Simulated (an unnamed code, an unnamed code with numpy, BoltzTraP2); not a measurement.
# NaBeBr3 (invented, started as perovskite): band edges, effective masses and transport, part 2 of 3

How do electrons and holes move in NaBeBr3 (invented, started as perovskite)? Find the band edges, their curvature and the transport coefficients against doping.

unnamed code; DFT PBE, scalar-relativistic, plane waves, PAW.

So far, gap on the ground-state mesh (eV): step 2 (a first look on a coarse mesh) 1.02; step 3 (relaxation) 0.970; step 5 (tighter thresholds) 0.970. The relaxed cell has a = 4.955 Å (conventional setting).

## (6) Band mesh and path

Transport needs the bands over the whole zone. They are solved at fixed density on 10×10×10 points, with empty bands.

Contents of input.yaml:

```yaml
crystal:
  lattice:
    - [4.9554749052, 0.0, 0.0]
    - [0.0, 4.9554749052, 0.0]
    - [0.0, 0.0, 4.9554749052]
  atoms:
    - { symbol: Na, position: [0.0, 0.0, 0.0] }
    - { symbol: Be, position: [0.5, 0.5, 0.5] }
    - { symbol: Br, position: [0.5, 0.5, 0.0] }
    - { symbol: Br, position: [0.5, 0.0, 0.5] }
    - { symbol: Br, position: [0.0, 0.5, 0.5] }
kpoints:
  mp_grid: { grid: [6, 6, 6] }
  band_path:
    path:
      - [[0.0, 0.0, 0.0], [0.0, 0.5, 0.0], [0.5, 0.5, 0.0], [0.0, 0.0, 0.0], [0.5, 0.5, 0.5], [0.0, 0.5, 0.0]]
      - [[0.5, 0.5, 0.5], [0.5, 0.5, 0.0]]
    npoints: 8
hamiltonian:
  xc: pbe
scf:
  occupations: { method: gaussian, width: 0.01 }
  n_extra_bands: 11
output:
  eigenvalues: true
  boltztrap: { nscf_kmesh: [10, 10, 10] }
checkpoint:
  read: start.run
  write: ck
  compress: false
  write_wavefunctions: false
  write_every: 100000
```

The run is started by

```console
$ dft run input.yaml --threads 4 --pin off --max-ram 9216MiB --backend cpu --events-out ev --progress --plain --runs-dir out
```

Numbers of over 12 decimals in the logs are rounded to 6 here.

The program printed:

```text
Warning: checkpoint.read: basis.xc_grid differs: saved 2, current 1 (points along each axis for each point of the dense box; where the key is left out runs that use forces, runs that use the stress, dielectric runs by a finite field, finite-displacement phonons, runs of phonons.displacement_patterns under a GGA or a meta-GGA, phonons by method: dfpt, dielectric runs by the response, runs on support functions, runs on [...]
[...]
Crystal: 5 atoms, lattice volume = 121.690 Å³
Basis set: ecut = 420 eV, 2373 PW (Γ)
Bands: 27, of which v1, the nominal top of the filled ones, is band 16 counted from 1 (15 counted from 0)
Symmetry: 48 space group operations
[...]
k-points: 20 of 216
[...]
SCF iter   2: F=-9933.044105 eV  HF=-9933.044105 eV  |F-HF|=7.91e-10  |Δ(HF+E_count)|=   1.01e-7  Δρ=8.36e-7  dr2=8.63e-10  ethr=9.27e-12  ⟨swp⟩=5.7  Hψ=1851  notcnv=0
SCF 1 converged in 2 iterations: F = -9933.044105 eV  dr2 = 8.63e-10
[...]
NSCF: frozen V_eff on 50 k-points
[...]
SCF converged after 2 iterations
Free energy (F): -9933.044105 eV
[...]
Internal energy: -9933.044105 eV  (E = F + TS)
E sigma→0 (E₀):  -9933.044105 eV
Fermi energy:    3.757797 eV
[...]
--- Band table (eV; the first three rows and the last of 20) ---
  k-point 0: bands = [... 12 lower, 2.1598, 2.5204, 2.5204, 2.5204, 4.2425, 6.5581, 10.1269, 10.1269, ... 7 higher]
  k-point 1: bands = [... 12 lower, 2.0434, 2.0663, 2.4446, 2.4446, 4.7329, 7.0263, 10.1106, 10.5314, ... 7 higher]
  k-point 2: bands = [... 12 lower, 1.7028, 1.8917, 2.3996, 2.3996, 5.8520, 8.0433, 9.3519, 10.3985, ... 7 higher]
  k-point 19: bands = [... 12 lower, 2.2884, 3.2729, 3.2729, 3.2729, 6.9344, 7.1780, 7.1780, 7.1780, ... 7 higher]
```

It took 3.1 s on 4 threads of Arm Neoverse V2, shared host; peak memory 0.39 GiB.

This step gave:

```
gap on the ground-state mesh : 0.9696 eV
```

The electronic bands at the labelled points (eV, zero at the Fermi level of the run; v1 is the highest filled band, c1 the lowest empty one):

| point | v4 | v3 | v2 | v1 | c1 | c2 | c3 | c4 |
| --- | --- | --- | --- | --- | --- | --- | --- | --- |
| Γ | -1.60 | -1.24 | -1.24 | -1.24 | 0.48 | 2.80 | 6.37 | 6.37 |
| halfway | -1.87 | -1.78 | -1.35 | -1.35 | 1.47 | 3.75 | 6.17 | 6.92 |
| X | -2.25 | -1.95 | -1.36 | -1.36 | 3.44 | 3.94 | 5.24 | 5.90 |
| halfway | -2.23 | -1.77 | -1.54 | -1.04 | 3.62 | 4.05 | 5.50 | 6.09 |
| M | -2.20 | -2.20 | -1.50 | -0.51 | 4.00 | 4.00 | 5.17 | 5.56 |
| halfway | -1.92 | -1.68 | -1.59 | -1.06 | 2.00 | 4.39 | 6.35 | 6.72 |
| Γ | -1.60 | -1.24 | -1.24 | -1.24 | 0.48 | 2.80 | 6.37 | 6.37 |
| halfway | -2.66 | -1.09 | -1.02 | -1.02 | 2.27 | 4.53 | 5.74 | 6.28 |
| R | -1.47 | -0.48 | -0.48 | -0.48 | 3.18 | 3.42 | 3.42 | 3.42 |
| halfway | -2.08 | -1.27 | -1.03 | -0.92 | 3.59 | 3.93 | 4.54 | 6.13 |
| X | -2.25 | -1.95 | -1.36 | -1.36 | 3.44 | 3.94 | 5.24 | 5.90 |
| jump to R | -1.47 | -0.48 | -0.48 | -0.48 | 3.18 | 3.42 | 3.42 | 3.42 |
| halfway | -1.48 | -1.10 | -1.10 | -0.49 | 3.77 | 3.77 | 3.84 | 4.69 |
| M | -2.20 | -2.20 | -1.50 | -0.51 | 4.00 | 4.00 | 5.17 | 5.56 |

On this path the gap is indirect, 0.97 eV, with the valence top at R and the conduction bottom at Γ. The least direct gap is 1.72 eV.

## (7) Curvature at the band edges

Central differences along 13 directions give the curvature at each extremum. Two step lengths are used, which the caption names.

input.yaml, the sections that differ from step 6:

```yaml
kpoints:
  mp_grid: { grid: [6, 6, 6] }
output:
  eigenvalues: true
  eigenstates:
    kpoints:
      - [0.0, 0.0, 0.0]
      - [0.006309507, 0.0, 0.0]
      - [0.0, 0.006309507, 0.0]
      - [0.0, 0.0, 0.006309507]
      - [0.004461495, 0.004461495, 0.0]
      - [0.004461495, -0.004461495, 0.0]
      - [0.004461495, 0.0, 0.004461495]
      - [0.004461495, 0.0, -0.004461495]
      [... 98 more points cut here ...]
# crystal, hamiltonian, scf, checkpoint: as in step 6
```

The program printed:

```text
[...]
Crystal: 5 atoms, lattice volume = 121.690 Å³
Basis set: ecut = 420 eV, 2373 PW (Γ)
Bands: 27, of which v1, the nominal top of the filled ones, is band 16 counted from 1 (15 counted from 0)
Symmetry: 48 space group operations
[...]
k-points: 20 of 216
[...]
SCF iter   2: F=-9933.044105 eV  HF=-9933.044105 eV  |F-HF|=7.91e-10  |Δ(HF+E_count)|=   1.01e-7  Δρ=8.36e-7  dr2=8.63e-10  ethr=9.27e-12  ⟨swp⟩=5.7  Hψ=1851  notcnv=0
SCF 1 converged in 2 iterations: F = -9933.044105 eV  dr2 = 8.63e-10
[...]
SCF converged after 2 iterations
Free energy (F): -9933.044105 eV
[...]
Internal energy: -9933.044105 eV  (E = F + TS)
E sigma→0 (E₀):  -9933.044105 eV
Fermi energy:    3.757797 eV
[...]
--- Band table (eV; the first three rows and the last of 20) ---
  k-point 0: bands = [... 12 lower, 2.1598, 2.5204, 2.5204, 2.5204, 4.2425, 6.5581, 10.1269, 10.1269, ... 7 higher]
  k-point 1: bands = [... 12 lower, 2.0434, 2.0663, 2.4446, 2.4446, 4.7329, 7.0263, 10.1106, 10.5314, ... 7 higher]
  k-point 2: bands = [... 12 lower, 1.7028, 1.8917, 2.3996, 2.3996, 5.8520, 8.0433, 9.3519, 10.3985, ... 7 higher]
  k-point 19: bands = [... 12 lower, 2.2884, 3.2729, 3.2729, 3.2729, 6.9344, 7.1780, 7.1780, 7.1780, ... 7 higher]
```

Run time: 3.9 s. Hardware: 4 threads; peak memory 0.43 GiB.

This step gave:

| Item | Value |
| --- | --- |
| gap | 0.9696 eV |
| least direct gap at the extrema | 1.722 eV |

Principal masses from central differences at 0.008 and 0.03 1/Å; none where several bands meet, where no mass tensor could be fitted or where the gap at the point is too small for a parabola. Band extrema:

| band | point | k1 | k2 | k3 | valleys in the zone | degeneracy | E - E_VBM (eV) | direct gap there (eV) | m1 (m_e) | m2 (m_e) | m3 (m_e) | DOS mass of one valley (m_e) | conductivity mass (m_e) | non-parabolicity (1/eV) |
| --- | --- | --- | --- | --- | --- | --- | --- | --- | --- | --- | --- | --- | --- | --- |
| conduction | Γ | 0 | 0 | 0 | 1 | 1 | 0.9696 | 1.722 | 0.289 | 0.289 | 0.289 | 0.289 | 0.289 | - |
| valence | R | -0.5 | -0.5 | -0.5 | 1 | 3 | 0 | 3.661 | - | - | - | - | - | - |

Cartesian directions of the cell. Directional masses, by row:

| band | point | branch from the edge | offset from the edge (eV) | m along 100 (m_e) | m along 010 (m_e) | m along 001 (m_e) | m along 110 (m_e) | m along 101 (m_e) | m along 011 (m_e) | m along 111 (m_e) |
| --- | --- | --- | --- | --- | --- | --- | --- | --- | --- | --- |
| conduction | Γ | 1 | 0 | 0.289 | 0.289 | 0.289 | 0.289 | 0.289 | 0.289 | 0.289 |
| valence | R | 1 | 0 | 29.2 | 29.2 | 29.2 | 1.79 | 1.79 | 1.79 | 1.37 |
| valence | R | 2 | 0 | 0.536 | 0.536 | 0.536 | 0.746 | 0.746 | 0.746 | 0.665 |
| valence | R | 3 | 0 | 0.536 | 0.536 | 0.536 | 0.536 | 0.536 | 0.536 | 0.665 |

Band alignment, in eV, zero at the valence-band maximum:

|  | energy (eV) |
| --- | --- |
| conduction Γ | 0.97 |
| valence R | 0.00 |
| valence R | 0.00 |
| valence R | 0.00 |

The refined gap is 0.970 eV, within a few meV of the value on the ground-state mesh. The valence top is threefold here, which spin–orbit coupling would split.

## (8) Boltzmann transport at constant relaxation time

Boltzmann transport with one relaxation time: doping only moves the chemical potential, and τ drops out of the Seebeck and Hall coefficients.

This step: DFT PBE, scalar-relativistic, plane waves, PAW (unnamed code with numpy post-processing).

This step gave:

- hole density-of-states mass at 300 K: 5.12 m_e, all valleys
- electron density-of-states mass at 300 K: 0.292 m_e, all valleys; rough where light
- gap used: 0.9696 eV

Rigid bands, constant relaxation time; rows that the mesh does not resolve are left out; x, y and z agree. Transport, by row, the first 40 of 47 rows:

| T (K) | doping (cm^-3, + holes) | mu - E_VBM (eV) | S x (uV/K) | sigma/tau x (1/(Ω m s)) | kappa_e/tau x (W/(m K s)) | S² sigma/tau x (W/(m K² s)) | R_H, B along z (cm³/C) | Lorenz number (1e-8 V²/K²) | conductivity mass (m_e) | minority/majority carriers | mean S with tau ~ 1/DOS (uV/K) |
| --- | --- | --- | --- | --- | --- | --- | --- | --- | --- | --- | --- |
| 300 | -1.00e21 | 1.833 | -14.4 | 5.65e19 | 4.10e14 | 1.18e10 | -0.00593 | 2.41 | 0.498 | 4.80e-32 | -7.6 |
| 300 | -3.00e20 | 1.414 | -25.5 | 1.92e19 | 1.39e14 | 1.25e10 | -0.0205 | 2.42 | 0.44 | 1.70e-24 | -11.6 |
| 300 | -1.00e20 | 1.206 | -44.9 | 7.46e18 | 5.28e13 | 1.50e10 | -0.0625 | 2.36 | 0.378 | 1.60e-20 | -20.1 |
| 300 | -3.00e19 | 1.079 | -89 | 2.52e18 | 1.66e13 | 2.00e10 | -0.209 | 2.19 | 0.335 | 7.20e-18 | -56.3 |
| 300 | -1.00e19 | 1.014 | -153.7 | 8.88e17 | 5.37e12 | 2.10e10 | -0.627 | 2.02 | 0.317 | 2.60e-16 | -115.9 |
| 300 | -3.00e18 | 0.969 | -243.8 | 2.74e17 | 1.56e12 | 1.63e10 | -2.08 | 1.9 | 0.309 | 5.10e-15 | -201.6 |
| 300 | -1.00e18 | 0.9363 | -334.3 | 9.21e16 | 5.13e11 | 1.03e10 | -6.24 | 1.86 | 0.306 | 5.40e-14 | -289.9 |
| 300 | -1.00e17 | 0.8748 | -530.8 | 9.25e15 | 5.10e10 | 2.61e9 | -62.4 | 1.84 | 0.305 | 5.90e-12 | -485.3 |
| 300 | 1.00e17 | 0.2062 | 882.7 | 2.48e15 | 1.12e10 | 1.93e9 | 51.4 | 1.51 | 1.14 | 5.90e-12 | 858.9 |
| 300 | 1.00e18 | 0.1466 | 684.3 | 2.48e16 | 1.12e11 | 1.16e10 | 5.14 | 1.51 | 1.14 | 5.90e-14 | 660.6 |
| 300 | 3.00e18 | 0.1182 | 589.6 | 7.43e16 | 3.37e11 | 2.58e10 | 1.71 | 1.51 | 1.14 | 6.50e-15 | 566 |
| 300 | 1.00e19 | 0.0868 | 485.9 | 2.48e17 | 1.12e12 | 5.85e10 | 0.514 | 1.51 | 1.14 | 5.80e-16 | 462.4 |
| 300 | 3.00e19 | 0.0577 | 391.4 | 7.43e17 | 3.39e12 | 1.14e11 | 0.171 | 1.52 | 1.14 | 6.30e-17 | 368.5 |
| 300 | 1.00e20 | 0.0242 | 288.3 | 2.47e18 | 1.15e13 | 2.05e11 | 0.0511 | 1.55 | 1.14 | 5.20e-18 | 267 |
| 300 | 3.00e20 | -0.0111 | 195.6 | 7.32e18 | 3.58e13 | 2.80e11 | 0.0169 | 1.63 | 1.15 | 4.40e-19 | 178 |
| 300 | 1.00e21 | -0.0676 | 102.3 | 2.31e19 | 1.32e14 | 2.41e11 | 0.00502 | 1.9 | 1.22 | 1.50e-20 | 90.5 |
| 600 | -1.00e21 | 1.829 | -26.9 | 5.62e19 | 8.07e14 | 4.06e10 | -0.00595 | 2.39 | 0.501 | 3.10e-16 | -13.4 |
| 600 | -3.00e20 | 1.407 | -51 | 1.91e19 | 2.72e14 | 4.96e10 | -0.0206 | 2.38 | 0.443 | 3.60e-12 | -22.7 |
| 600 | -1.00e20 | 1.194 | -88 | 7.30e18 | 9.71e13 | 5.65e10 | -0.0626 | 2.22 | 0.386 | 6.80e-10 | -45.2 |
| 600 | -3.00e19 | 1.057 | -156.4 | 2.40e18 | 2.91e13 | 5.88e10 | -0.21 | 2.02 | 0.352 | 3.20e-8 | -108 |
| 600 | -1.00e19 | 0.9741 | -237.2 | 8.32e17 | 9.58e12 | 4.69e10 | -0.629 | 1.92 | 0.339 | 4.70e-7 | -186.8 |
| 600 | -3.00e18 | 0.9022 | -335.5 | 2.54e17 | 2.85e12 | 2.86e10 | -2.1 | 1.87 | 0.333 | 6.40e-6 | -284 |
| 600 | -1.00e18 | 0.8426 | -428.6 | 8.49e16 | 9.50e11 | 1.56e10 | -6.29 | 1.86 | 0.332 | 6.00e-5 | -376.7 |
| 600 | -1.00e17 | 0.7226 | -622.4 | 8.58e15 | 1.30e11 | 3.32e9 | -62.3 | 2.52 | 0.331 | 0.0061 | -573.6 |
| 600 | 1.00e17 | 0.4591 | 905 | 2.36e15 | 1.46e11 | 1.93e9 | 42.2 | 10.4 | 1.2 | 0.0061 | -111.2 |
| 600 | 1.00e18 | 0.3403 | 751.5 | 2.29e16 | 2.19e11 | 1.29e10 | 4.96 | 1.6 | 1.23 | 6.20e-5 | 711.6 |
| 600 | 3.00e18 | 0.2835 | 657.3 | 6.87e16 | 6.24e11 | 2.97e10 | 1.66 | 1.51 | 1.23 | 6.90e-6 | 637 |
| 600 | 1.00e19 | 0.221 | 553.6 | 2.29e17 | 2.07e12 | 7.02e10 | 0.497 | 1.51 | 1.23 | 6.20e-7 | 535.6 |
| 600 | 3.00e19 | 0.1636 | 459 | 6.86e17 | 6.21e12 | 1.45e11 | 0.166 | 1.51 | 1.23 | 6.80e-8 | 441.3 |
| 600 | 1.00e20 | 0.0993 | 355.6 | 2.28e18 | 2.09e13 | 2.88e11 | 0.0496 | 1.52 | 1.24 | 5.90e-9 | 338.2 |
| 600 | 3.00e20 | 0.0367 | 262 | 6.78e18 | 6.38e13 | 4.65e11 | 0.0164 | 1.57 | 1.25 | 5.80e-10 | 245.4 |
| 600 | 1.00e21 | -0.0469 | 162.7 | 2.19e19 | 2.25e14 | 5.79e11 | 0.00483 | 1.71 | 1.29 | 3.50e-11 | 147.9 |
| 900 | -3.00e20 | 1.396 | -75.6 | 1.90e19 | 3.93e14 | 1.09e11 | -0.0206 | 2.3 | 0.446 | 6.10e-8 | -36.4 |
| 900 | -1.00e20 | 1.174 | -126 | 7.09e18 | 1.36e14 | 1.13e11 | -0.0627 | 2.13 | 0.397 | 3.20e-6 | -72.9 |
| 900 | -3.00e19 | 1.019 | -206 | 2.29e18 | 4.08e13 | 9.71e10 | -0.21 | 1.98 | 0.37 | 7.90e-5 | -149 |
| 900 | -1.00e19 | 0.9141 | -292 | 7.84e17 | 1.39e13 | 6.68e10 | -0.631 | 1.97 | 0.36 | 9.20e-4 | -234.2 |
| 900 | -3.00e18 | 0.8143 | -387.7 | 2.41e17 | 5.50e12 | 3.62e10 | -2.07 | 2.54 | 0.355 | 0.011 | -333.5 |
| 900 | -1.00e18 | 0.7332 | -445.1 | 8.89e16 | 5.41e12 | 1.76e10 | -5.48 | 6.76 | - | 0.086 | -419.6 |
| 900 | -1.00e17 | 0.6498 | -324.9 | 3.60e16 | 1.04e13 | 3.79e9 | -11.2 | 32 | - | 0.73 | -505.3 |
| 900 | 1.00e17 | 0.6259 | -198.7 | 3.02e16 | 1.21e13 | 1.19e9 | -11.2 | 44.6 | - | 0.73 | -526.2 |

Mean of the diagonal. The Seebeck coefficient by p-type doping:

| p-type doping (cm^-3) | 300 K (μV/K) | 600 K (μV/K) | 900 K (μV/K) |
| --- | --- | --- | --- |
| 1.0e17 | 883 | 905 | -199 |
| 1.0e18 | 684 | 752 | 427 |
| 3.0e18 | 590 | 657 | 638 |
| 1.0e19 | 486 | 554 | 589 |
| 3.0e19 | 391 | 459 | 499 |
| 1.0e20 | 288 | 356 | 396 |
| 3.0e20 | 196 | 262 | 302 |
| 1.0e21 | 102 | 163 | 201 |

The density of states has structure finer than the step of the table below, so its rows give means over 0.2 eV, whole bins alone (the curve runs from -1.5 to 2.46 eV). Peaks (eV: height): -1.48: 5.42, -1.00: 8.76, -0.88: 8.16, -0.76: 8.04, -0.48: 4.56, -0.42: 4.25, -0.38: 3.92.

The density of states by energy, zero at the valence-band maximum; means over each step:

energy (eV), density of states (states/eV/cell) and a bar:
```
     -1.4       4.57 ###################
     -1.2       4.41 ##################
     -1.0       7.21 ##############################
     -0.8       7.17 ##############################
     -0.6       4.85 ####################
     -0.4       3.27 ##############
     -0.2       2.52 ###########
      0.0       0.91 ####
      0.2       0.00 
      0.4       0.00 
      0.6       0.00 
      0.8       0.00 
      1.0       0.02 
      1.2       0.08 
      1.4       0.14 #
      1.6       0.20 #
      1.8       0.25 #
      2.0       0.30 #
      2.2       0.37 ##
```

The hot, lightly doped rows show conduction by both carriers. Its onset is set by the gap, which a semilocal level does not get right.

Settings: bands on 10×10×10 points, 416 star functions (5 a point), sums on 70×70×70; no shift of the gap.

The thermal density-of-states mass of electrons, 0.29 mₑ, agrees with 0.29 mₑ from the curvature and the valley count.

(Part 2 of 3 ends here.)

[Launcher and loader lines and one remark on files are left out of these logs.]

[Logs are printed without paths, hosts, clocks, repeated set-up lines and the standing remarks that a program may print on its own settings, such as how far it seeks lower states.]

[Hosts, paths, dates, database ids (printed as entryN), source tags and the programs' standing remarks are cut or masked in the printed files.]
